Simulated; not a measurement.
# Hybrid functionals on random rutile alloy of SiO2 and TiO2 (480 atoms), part 2 of 2

What does exact exchange change in random rutile alloy of SiO2 and TiO2 (480 atoms)?

Kohn-Sham DFT, PBE, PAW (set soft_2), plane waves.

The cell: 133 Si, 320 O and 27 Ti. The host structure and its lattice constant were typed by rule, without a check against the phase diagram. The Brillouin zone is sampled at Γ only, in a cell whose shortest periodic width is 14 Å.

So far. Step 9 (Functional B3LYP): Forces differ from the reference by 96 meV/Å r.m.s., 6.4 % of their size; the pressure by -4.6 GPa and the gap by +2.2 eV. It took 3 min and 23 cycles; the reference's time can't be set against it, since the two runs asked for unlike analyses. Step 10 (Functional PBE0, support functions): Forces differ from the reference by 82 meV/Å r.m.s., 5.4 % of their size; the pressure by -11 GPa and the gap by +2.7 eV.

**13. Structure statistics**

These statistics describe the geometry on which the runs were made.

Density 4.30 g/cm³, 8.168 Å³ an atom.

g(r), total and by pair (bins of 0.2 Å):

```csv
r (Å),total,O-O,O-Si,O-Ti,Si-Si,Si-Ti,Ti-Ti
1.70,1.91,0.00,4.28,4.32,0.00,0.00,0.00
1.90,2.09,0.00,4.71,4.64,0.00,0.00,0.00
2.10,0.00,0.00,0.00,0.00,0.00,0.00,0.00
2.30,0.40,0.90,0.00,0.00,0.00,0.00,0.00
2.50,2.33,5.26,0.00,0.00,0.00,0.00,0.00
2.70,1.18,2.00,0.00,0.00,2.58,2.95,1.16
2.90,0.00,0.00,0.00,0.00,0.00,0.00,0.00
3.10,0.63,1.02,0.39,0.45,0.00,0.00,0.00
3.30,2.27,0.00,3.31,3.25,7.16,7.28,6.68
3.50,0.28,0.62,0.00,0.00,0.00,0.00,0.00
3.70,1.23,0.50,2.26,2.27,0.00,0.00,0.00
3.90,0.21,0.00,0.48,0.47,0.00,0.00,0.00
4.10,1.10,1.21,1.25,1.29,0.08,0.15,0.00
4.30,1.84,1.04,2.59,2.56,2.08,2.02,2.13
4.50,1.23,2.76,0.00,0.00,0.00,0.00,0.00
4.70,0.64,1.43,0.00,0.00,0.00,0.00,0.00
4.90,0.40,0.10,0.75,0.77,0.24,0.25,0.17
5.10,1.65,1.44,0.81,0.79,5.85,5.88,5.88
5.30,1.66,1.33,2.38,2.33,0.14,0.05,0.15
5.50,0.38,0.36,0.35,0.39,0.53,0.60,0.58
5.70,0.53,0.00,1.19,1.19,0.00,0.00,0.00
5.90,0.75,1.58,0.01,0.01,0.42,0.46,0.00
6.10,0.36,0.64,0.01,0.01,0.65,0.69,0.70
6.30,1.96,0.48,3.92,3.90,0.00,0.00,0.00
6.50,1.58,2.43,0.86,0.88,1.15,0.93,1.39
6.70,0.65,1.16,0.11,0.13,0.75,0.84,1.36
6.90,1.73,1.08,1.61,1.58,4.88,4.86,4.62
7.10,0.49,1.10,0.00,0.00,0.00,0.00,0.00
```

Bonds by pair of elements; cutoffs follow the first minimum of g(r), held within bounds set by covalent radii, and pairs that aren't listed don't count as bonded:

```
pair A-B  cutoff (Å)  bonds  mean length (Å)  spread (Å)  shortest (Å)  B about A  A about B
    O-Si        2.16    798             1.80       0.036          1.72       2.49          6
    O-Ti        2.64    162             1.81       0.039          1.72      0.506          6
```

How many atoms have how many bonded neighbours:

```csv
element,mean,3,6
O,3,320,0
Si,6,0,133
Ti,6,0,27
```

Oxygen atoms by the number of network formers (Si, P, Ge, B, Al, As, Ga) bound to them:

```csv
network formers bound to O,O atoms,per cent
0,0,0
1,21,6.6
2,120,37.5
3,179,55.9
```

Network units: each former by its oxygen neighbours and how many of them bridge to another former:

```
former  O neighbours  bridging O  atoms
    Si             6           4      1
    Si             6           5     19
    Si             6           6    113
```

Rings of the network by King's shortest-path rule, up to 12 atoms, one path for each pair of neighbours; H, halogens, alkali and alkaline-earth atoms are left out, and the last column divides by all other atoms, bonded or not:

| ring size (atoms) | rings | per network atom |
| --- | --- | --- |
| 4 | 160 | 0.333 |
| 6 | 640 | 1.33 |
| 8 | 458 | 0.954 |

First main peaks of g(r), for some of the pairs, lie near 2.59 Å (O-O), 1.80 Å (O-Si) and 1.81 Å (O-Ti). Counting bonds as in the table, all O atoms have 3, all Si atoms have 6 and all Ti atoms have 6 bonded neighbours. Counting bonds to Si alone, not to Ti, 38 % of the oxygens join two of these atoms and 7 % one; 56 % join three. The commonest Si unit has 6 oxygens, 6 of them shared with other formers (113 of 133 atoms). Rings of 6 atoms are the most common (51 % of those counted); sizes run from 4 to 8.

The surroundings of O159, which bears the longest force, nearest first, numbered as they follow in the input and with coordinates relative to it.

| atom | x | y | z | distance (Å) | bonds | Löwdin charge (e) | Fx | Fy | Fz (eV/Å) |
| --- | --- | --- | --- | --- | --- | --- | --- | --- | --- |
| O159 | 0.00 | 0.00 | 0.00 | 0.00 | 3 | -0.59 | -4.61 | -4.90 | 0.53 |
| Ti152 | 0.80 | 0.81 | -1.33 | 1.75 | 6 | 1.27 | 1.89 | 0.33 | 0.68 |
| Ti158 | 0.83 | 0.81 | 1.37 | 1.80 | 6 | 1.27 | 0.63 | 0.24 | 0.66 |
| Si157 | -1.31 | -1.32 | 0.05 | 1.86 | 6 | 1.59 | -0.02 | 0.53 | -0.80 |
| O160 | 1.63 | 1.64 | 0.04 | 2.31 | 3 | -0.59 | 4.51 | 4.35 | -1.04 |
| O155 | -0.48 | 2.11 | -1.33 | 2.54 | 3 | -0.68 | -3.04 | 3.40 | 0.03 |
| O161 | -0.44 | 2.10 | 1.38 | 2.55 | 3 | -0.68 | -4.26 | 3.82 | -0.09 |
| O125 | -0.46 | -2.14 | -1.32 | 2.56 | 3 | -0.71 | -0.63 | 0.39 | -0.07 |

The column of bonds counts only the pairs O-Si within 2.16 Å, O-Ti within 2.64 Å; other neighbours, such as metal atoms beside each other in a compound, aren't counted, and periodic images can show an atom twice.

**14. Results**

```
free energy per atom                             : -695.9454 eV/atom
density                                          : 4.298 g/cm³
pressure                                         : 15.13 GPa
r.m.s. force component                           : 1.51 eV/Å
gap (highest filled to lowest empty level) : 2.429 eV
wall time of the 9 DFT runs                      : 16 min
```

**Reading.** In order of size, the gap is 2.28 eV (LDA), 2.35 eV (PBEsol), 2.43 eV (PBE), 2.94 eV (r2SCAN), 4.33 eV (HSE06), 4.59 eV (B3LYP) and 5.11 eV (PBE0). Among the changes of functional, dispersion, potentials or spin set against this reference that can be judged, functional LDA moves the forces most, by 97 meV/Å r.m.s. (6.4 %). Left aside here: functional HSE06, support functions (82 meV/Å) and functional PBE0, support functions (82 meV/Å). The gap changes by +1.90 eV with HSE06.

The highest filled and lowest empty levels differ by 2.43 eV at Γ alone; the mesh holds the band edges only if they fold onto it, so the gap at this level can be narrower or closed, while semilocal functionals tend to narrow gaps against experiment. Counting bonds as in the table, all O atoms have 3, all Si atoms have 6 and all Ti atoms have 6 bonded neighbours.

Caveats: The geometry was built by rule, was displaced at random and isn't relaxed at this level: its force components are 1.5 eV/Å r.m.s. The pressure of 15 GPa belongs to a cell and atoms that aren't relaxed at this level.

Wall times in the study that this comes from, which may hold more runs than are used here (SCF and DOS, Ti27Si133O320, 480 atoms, k-mesh 1×1×1), on shared hosts:

| level | cutoff | hardware | wall time |
| --- | --- | --- | --- |
| PBE | 420 eV | 1 × NVIDIA GB200 (shared by up to 2 runs) with 32 threads of Arm Neoverse V2 | 7.1 s |
| HSE06 | 420 eV | 1 × NVIDIA GB200 (shared by up to 2 runs) with 32 threads of Arm Neoverse V2 | 3.3 min |
| r2SCAN | 500 eV | 1 × NVIDIA GB200 (shared by up to 2 runs) with 32 threads of Arm Neoverse V2 | 8.3 s |
| LDA | 420 eV | 1 × NVIDIA GB200 (shared by up to 2 runs) with 32 threads of Arm Neoverse V2 | 5.5 s |
| HSE06, medium-accuracy support functions | 464 eV | 1 × NVIDIA GB200 with 32 threads of Arm Neoverse V2 | 53 s |
| PBE0 | 420 eV | 1 × NVIDIA GB200 with 32 threads of Arm Neoverse V2 | 3 min |
| PBEsol | 420 eV | 1 × NVIDIA GB200 with 32 threads of Arm Neoverse V2 | 5.5 s |
| B3LYP | 420 eV | 1 × NVIDIA GB200 with 32 threads of Arm Neoverse V2 | 3 min |
| PBE0, medium-accuracy support functions | 464 eV | 1 × NVIDIA GB200 with 32 threads of Arm Neoverse V2 | 5.1 min |

[Logs are printed without paths, hosts, clocks, repeated set-up lines and the standing remarks that a program may print on its own settings, such as how far it seeks lower states.]

[Hosts, paths, dates, database ids (printed as entryN), source tags and the programs' standing remarks are cut or masked in the printed files.]
